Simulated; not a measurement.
# Hybrid functionals on amorphous Si0.9Ge0.1 (71 atoms), part 2 of 2

What does exact exchange change in amorphous Si0.9Ge0.1 (71 atoms)?

Kohn-Sham DFT, PBE, PAW (set soft_2), plane waves.

The cell: 64 Si and 7 Ge. The quench rate of 100 K/ps is many orders above laboratory rates. The network of bonds at the start is that of the classical potential that made the cell. Only the Γ point is sampled, in a cell whose shortest periodic width is 11 Å.

So far. Step 7 (Functional PBEsol): Forces differ from the reference by 24 meV/Å r.m.s., 5.2 % of their size; the pressure by -1.9 GPa. Step 8 (Functional B3LYP): Forces differ from the reference by 140 meV/Å r.m.s., 31 % of their size; the pressure by +1.4 GPa. It took 7 min and 76 cycles; the reference's time can't be set against it, since the two runs asked for unlike analyses.

In doubt: the hybrid run may have settled on a false gap or state (steps 3, 6, 8), so the values of those runs are not to be relied on; a hybrid run on one k-point (steps 3, 6, 8), which bears on gaps, levels and energies.

### 10. The reference in detail

With the settings judged, the reference run is read for its physics.

Neighbours are counted within 2.88 Å (Si-Si), 2.88 Å (Si-Ge), 3.12 Å (Ge-Ge).

Length of the force by element and coordination:

```
element  coordination  atoms  mean length of the force (eV/Å)  spread  least   most
     Ge           all      7                            0.543   0.235  0.231  0.960
     Ge             4      5                            0.490   0.248  0.231  0.960
     Ge             5      2                            0.675   0.123  0.552  0.798
     Si           all     64                            0.727   0.356  0.195   1.66
     Si             4     46                            0.701   0.329  0.195   1.66
     Si             5     16                            0.841   0.410  0.259   1.57
     Si             6      2                            0.419   0.108  0.312  0.527
```

Löwdin charges by element and coordination (they lack the spilled electrons, 0.048 e an atom on average):

```
element  coordination  atoms  mean charge (e)  spread    least    most
     Ge           all      7          -0.0044  0.0376  -0.0563  0.0581
     Ge             4      5          -0.0185  0.0314  -0.0563   0.032
     Ge             5      2           0.0306  0.0275   0.0032  0.0581
     Si           all     64           0.0535  0.0345  -0.0184   0.116
     Si             4     46           0.0611  0.0308   0.0048   0.116
     Si             5     16           0.0313  0.0372  -0.0184   0.104
     Si             6      2           0.0564  2.0e-4   0.0562  0.0567
```

Density of states as counts of states in windows of 1 eV (from the Fermi level), total and the larger projections:

```
from (eV)  to (eV)  total  Si p  Si s  Ge p
      -18      -13    0.0   0.0   0.0   0.0
      -13      -12    2.0   0.1   1.7   0.0
      -12      -11   10.4   2.4   6.4   0.3
      -11      -10   19.4   5.6  11.4   0.6
      -10       -9   17.3   5.3  10.0   0.5
       -9       -8   17.1   5.7   9.5   0.6
       -8       -7   24.6   9.2  13.0   0.9
       -7       -6   19.1   8.7   8.5   1.0
       -6       -5   17.8  10.4   5.9   1.0
       -5       -4   22.6  16.8   3.6   1.6
       -4       -3   29.6  23.3   3.4   2.3
       -3       -2   42.3  34.3   3.4   3.7
       -2       -1   34.5  27.4   2.9   3.2
       -1        0   25.7  19.0   3.1   2.3
        0        1   26.3  17.0   4.8   2.4
        1        2   32.6  20.4   6.0   2.0
        2        3   38.7  23.4   6.0   2.4
```

The curve was stored every 0.10 eV, coarse against its broadening of 0.08 eV, so these counts are rough.

Between -25 and -18 eV lie 70 more states.

The levels nearest the highest filled one (over half full), pooled over k-points and spins:

```
level less the highest filled one (eV)  occupation
                                -0.448           2
                                -0.308           2
                                -0.254           2
                                -0.119           2
                               -0.0715           2
                                     0        1.76
                                0.0414       0.242
                                 0.147           0
                                 0.193           0
                                 0.264           0
                                 0.355           0
                                 0.406           0
```

Valence density in the ab plane at fractional z = 0.325, with atoms of Si and Ge within 0.2 Å of it. It is the smooth field of the valence electrons, not physical close to the nuclei.

Ten steps, logarithmic in the rise over the least value, from '_' (0 e/Å³) to '@' (22 e/Å³), each cell a mean:
```
____............::....::::..............::--****--..____________
..............::::..__..::::::........::::++@@@@**::..______....
::::::..........::....::::::::::....::::::==####==::............
..::::....____..........::::::..__..::::..::::::::........::....
........__________........................____..________........
::....______________________..........__________________....::::
....______________..____________________________________........
..____________..........____________________________............
....________......::::....__________________________..::::::::..
..............::::..::::..........__________________..::::::::::
::::....::::::::::....................______________............
..::..__..::..................::::::....____________________....
..::::........____________....::::::::..________________________
....::::....________________............________________________
..........________________________..____________________________
..........______________________________________________________
......................__________________________________________
....____......::::::....______________________________..........
....______....::::::..........__________................::::::..
......______........::::::........____....::....::::::::::----::
......__________....................__....::..__..::::..::::::::
......____________....::..........____....::....::..............
__________________..::::::::....________....::::::..____________
______________......::::::....__________....::::::..____________
```
Columns run along a (11.5 Å), rows up along b (11.5 Å). Atoms in or near the plane, at fractional coordinates: Si at (0.32, 0.93), Si at (0.09, 0.52), Si at (0.51, 0.85), Si at (0.72, 0.14), Si at (0.99, 0.83), Ge at (0.71, 0.92).

Electrostatic potential energy in the ab plane at fractional z = 0.325, with atoms of Si and Ge within 0.2 Å of it. With pseudopotentials it is smooth inside the atoms' cores, unlike the true potential.

Ten even steps from '_' (-45 eV) to '@' (10 eV), each cell a mean:
```
@@@@@@%%%%%%@@%%**::..--**%%@@@@@@@@@@@@%%++----++%%@@@@@@@@@@@@
%%@@@@%%%%%%@@%%==______==%%%%##**##%%%%**--....--**@@@@@@@@@@%%
==**%%%%@@@@@@%%**::__::**%%**::__..++%%##==----==##@@@@@@%%**--
__--##@@@@@@@@@@%%######%%%%++______--%%%%##****%%@@@@@@%%**..__
__==##@@@@@@@@@@@@@@@@@@@@%%##--..::**%%@@@@@@@@@@@@@@@@@@##::__
**##@@@@@@@@@@@@@@@@@@@@@@@@@@%%##%%%%@@@@@@@@@@@@@@@@@@@@%%##++
@@@@@@@@@@@@@@@@@@@@@@@@@@@@@@@@@@@@@@@@@@@@@@@@@@@@@@@@@@%%%%%%
@@@@@@@@@@@@@@@@%%##%%%%@@@@@@@@@@@@@@@@@@@@@@@@@@@@@@%%######%%
@@@@@@@@@@@@@@##==::==##@@@@@@@@@@@@@@@@@@@@@@@@@@@@%%##==--++%%
%%%%##**##%%%%**::__::**%%@@@@%%%%@@@@@@@@@@@@@@@@@@@@##++==++%%
%%++..__::##%%%%**==++%%@@%%##****%%@@@@@@@@@@@@@@@@@@%%%%##%%%%
##--______++%%@@%%%%%%@@@@%%**====##%%@@@@@@@@@@@@@@@@@@@@@@@@@@
%%**::..--##@@@@@@@@@@@@@@%%##****##%%@@@@@@@@@@@@@@@@@@@@@@@@@@
@@%%####%%@@@@@@@@@@@@@@@@@@%%%%%%%%@@@@@@@@@@@@@@@@@@@@@@@@@@@@
@@@@@@@@@@@@@@@@@@@@@@@@@@@@@@@@@@@@@@@@@@@@@@@@@@@@@@@@@@@@@@@@
@@@@%%@@@@@@@@@@@@@@@@@@@@@@@@@@@@@@@@@@@@@@@@@@@@@@@@@@@@@@@@@@
@@@@@@@@@@@@@@%%%%@@@@@@@@@@@@@@@@@@@@@@@@@@@@@@@@@@@@@@@@@@@@@@
@@@@@@@@@@@@%%%%##%%@@@@@@@@@@@@@@@@@@@@@@@@@@@@@@@@@@@@%%%%%%@@
@@@@@@@@@@@@%%%%##%%%%@@%%%%@@@@@@@@@@@@@@%%####%%@@@@%%##****%%
@@@@@@@@@@@@@@@@%%%%%%**====**%%@@@@@@@@%%++::..--**%%%%**++**##
@@@@@@@@@@@@@@@@@@@@##::____::##@@@@@@@@%%--______++%%%%######%%
@@@@@@@@@@@@@@@@@@@@##--____::##@@@@@@@@%%++::..::**%%@@@@@@@@@@
@@@@@@@@@@@@@@@@@@@@%%##++++**%%@@@@@@@@@@%%######%%@@@@@@@@@@@@
@@@@@@@@@@@@@@@@@@%%####%%%%@@@@@@@@@@@@@@%%####%%@@@@@@@@@@@@@@
```
Columns run along a (11.5 Å; values clipped at the 3rd and 97th percentile), rows up along b (11.5 Å). Atoms in or near the plane, at fractional coordinates: Si at (0.32, 0.93), Si at (0.09, 0.52), Si at (0.51, 0.85), Si at (0.72, 0.14), Si at (0.99, 0.83), Ge at (0.71, 0.92).

Mean Löwdin charges: Ge -0.00, Si +0.05 e (they miss 0.96 % of the electrons, so they add up to more than the cell's charge). Charges this small depend on the projection, at times even in sign. Within 0.4 eV of the Fermi level the largest share is Si p (73 % of the projected weight).

### 11. Structure statistics

Bonds and neighbours are counted at the geometry of the runs.

Density 2.54 g/cm³, 21.21 Å³ an atom.

g(r), total and by pair (bins of 0.1 Å):

```
r (Å)  total  Si-Si  Si-Ge  Ge-Ge
 2.15   0.00   0.00   0.00   0.00
 2.25   0.55   0.68   0.00   0.00
 2.35   3.32   3.77   1.44   0.00
 2.45   4.52   4.20   6.22   0.00
 2.55   2.58   2.73   1.66   7.38
 2.65   0.88   0.74   1.55   0.00
 2.75   0.19   0.08   0.35   6.59
 2.85   0.00   0.00   0.00   0.00
 2.95   0.11   0.13   0.00   0.00
 3.05   0.30   0.25   0.57   0.00
 3.15   0.14   0.17   0.00   0.00
 3.25   0.32   0.34   0.25   0.00
 3.35   0.76   0.73   0.95   0.00
 3.45   0.80   0.79   0.66   4.17
 3.55   1.13   1.20   0.85   0.00
 3.65   1.25   1.36   0.80   0.00
 3.75   1.72   1.49   2.86   0.00
 3.85   1.70   1.78   1.27   3.34
 3.95   1.19   1.13   1.38   3.17
 4.05   1.77   1.71   2.12   0.00
 4.15   1.38   1.30   1.86   0.00
 4.25   1.06   1.04   1.18   0.00
 4.35   1.01   1.15   0.43   0.00
 4.45   0.79   0.85   0.54   0.00
 4.55   0.74   0.79   0.39   2.39
 4.65   0.81   0.81   0.87   0.00
 4.75   0.89   0.81   1.18   2.19
 4.85   0.89   0.89   0.91   0.00
 4.95   1.18   1.19   1.09   2.02
 5.05   0.67   0.62   0.94   0.00
 5.15   0.77   0.75   0.81   1.83
 5.25   1.00   1.00   1.07   0.00
 5.35   0.93   0.90   1.03   1.72
 5.45   1.09   1.03   1.44   0.00
 5.55   1.00   1.01   1.04   0.00
 5.65   1.12   1.16   1.01   0.00
```

Bonds by pair of elements; cutoffs follow the first minimum of g(r), held within bounds set by covalent radii, and pairs that aren't listed don't count as bonded:

```
pair A-B  cutoff (Å)  bonds  mean length (Å)  spread (Å)  shortest (Å)  B about A  A about B
   Si-Si        2.88    125             2.46       0.096          2.27       3.91       3.91
   Si-Ge        2.88     26             2.49       0.097          2.30      0.406       3.71
   Ge-Ge        3.12      2             2.63       0.081          2.55      0.571      0.571
```

How many atoms have how many bonded neighbours:

```
element  mean   4   5  6
     Ge  4.29   5   2  0
     Si  4.31  46  16  2
```

Rings of the network by King's shortest-path rule, up to 12 atoms, one path for each pair of neighbours; H, halogens, alkali and alkaline-earth atoms are left out, and the last column divides by all other atoms, bonded or not:

```
ring size (atoms)  rings  per network atom
                3      4             0.056
                4     19             0.268
                5     45             0.634
                6     67             0.944
                7     33             0.465
                8      4             0.056
```

Counting bonds as in the table, 71 % of Ge atoms have 4 and 72 % of Si atoms have 4 bonded neighbours. Rings of 6 atoms are the most common (39 % of those counted); sizes run from 3 to 8.

Local excerpt of 10 atoms (numbers count through the whole input) about Si46, which has 6 bonded neighbours where the commonest count for Si is 4; x, y, z are measured from there.

```
atom      x      y      z  distance (Å)  bonds  Löwdin charge (e)     Fx     Fy  Fz (eV/Å)
Si46   0.00   0.00   0.00          0.00      6               0.06  -0.07  -0.30       0.07
Si32  -0.92   0.70  -2.20          2.48      4               0.11   0.08  -0.54       0.16
Si53   0.59  -2.30  -0.73          2.49      4               0.09  -0.33  -0.04      -0.10
Si44  -1.62   1.83   0.49          2.50      4               0.12   0.20   0.42      -0.20
 Si8   1.73   1.89  -0.40          2.59      5              -0.01  -0.20   1.50       0.43
Si33   2.62  -0.35   0.29          2.66      5               0.09   0.30  -0.21       0.09
Si55  -0.51  -1.07   2.39          2.67      4               0.08   0.24  -0.40      -0.88
Si61  -2.08   0.60   2.40          3.23      4               0.03  -0.15   0.35       0.76
Si26   1.88  -1.09   2.52          3.32      4               0.04  -0.07   0.27      -0.63
Si25   1.33   1.69  -2.75          3.49      4               0.06   0.01   0.00       0.39
```

The column of bonds counts only the pairs Si-Si within 2.88 Å, Si-Ge within 2.88 Å, Ge-Ge within 3.12 Å; other neighbours, such as metal atoms beside each other in a compound, aren't counted, and periodic images can show an atom twice.

### 12. Results

```json
{"free energy per atom": "-996.1649 eV/atom", "pressure": "-1.484 GPa", "r.m.s. force component": "0.4566 eV/Å", "wall time of the 7 DFT runs": "23 min"}
```

In order of size, the gap is 0.186 eV (HSE06), 0.633 eV (B3LYP) and 0.781 eV (PBE0). Not ranked, for another mesh or no clear gap: functional r2SCAN (500 eV), functional LDA and functional PBEsol. Among the changes of functional, dispersion, potentials or spin set against this reference that can be judged, functional r2SCAN (500 eV) moves the forces most, by 73 meV/Å r.m.s. (16 %). Left aside here: functional HSE06 (90 meV/Å), functional PBE0 (104 meV/Å) and functional B3LYP (140 meV/Å).

Counting bands leaves a spacing of only 0.041 eV (at Γ alone), which the smearing bridges: 2 levels are partly filled by over 2 %, so a gap, if any, is small at this level. Counting bonds as in the table, 71 % of Ge atoms have 4 and 72 % of Si atoms have 4 bonded neighbours.

What to keep in mind: The force components of 0.46 eV/Å r.m.s. reflect the temperature of the frame as well as the gap between the generating potential and DFT. The pressure of a single frame lacks the kinetic term.

Measured cost of this study's runs, whether or not they are used above (SCF and DOS, Si64Ge7, 71 atoms, k-mesh 1×1×1), all on 4 threads of Arm Neoverse V1, shared host:

| level | cutoff | wall time |
| --- | --- | --- |
| PBE | 420 eV | 17 s |
| HSE06 | 420 eV | 6 min |
| r2SCAN | 500 eV | 59 s |
| LDA | 420 eV | 14 s |
| PBE0 | 420 eV | 8.4 min |
| PBEsol | 420 eV | 15 s |
| B3LYP | 420 eV | 7 min |

[Logs are printed without paths, hosts, clocks, repeated set-up lines and the standing remarks that a program may print on its own settings, such as how far it seeks lower states.]

[Hosts, paths, dates, database ids (printed as entryN), source tags and the programs' standing remarks are cut or masked in the printed files.]
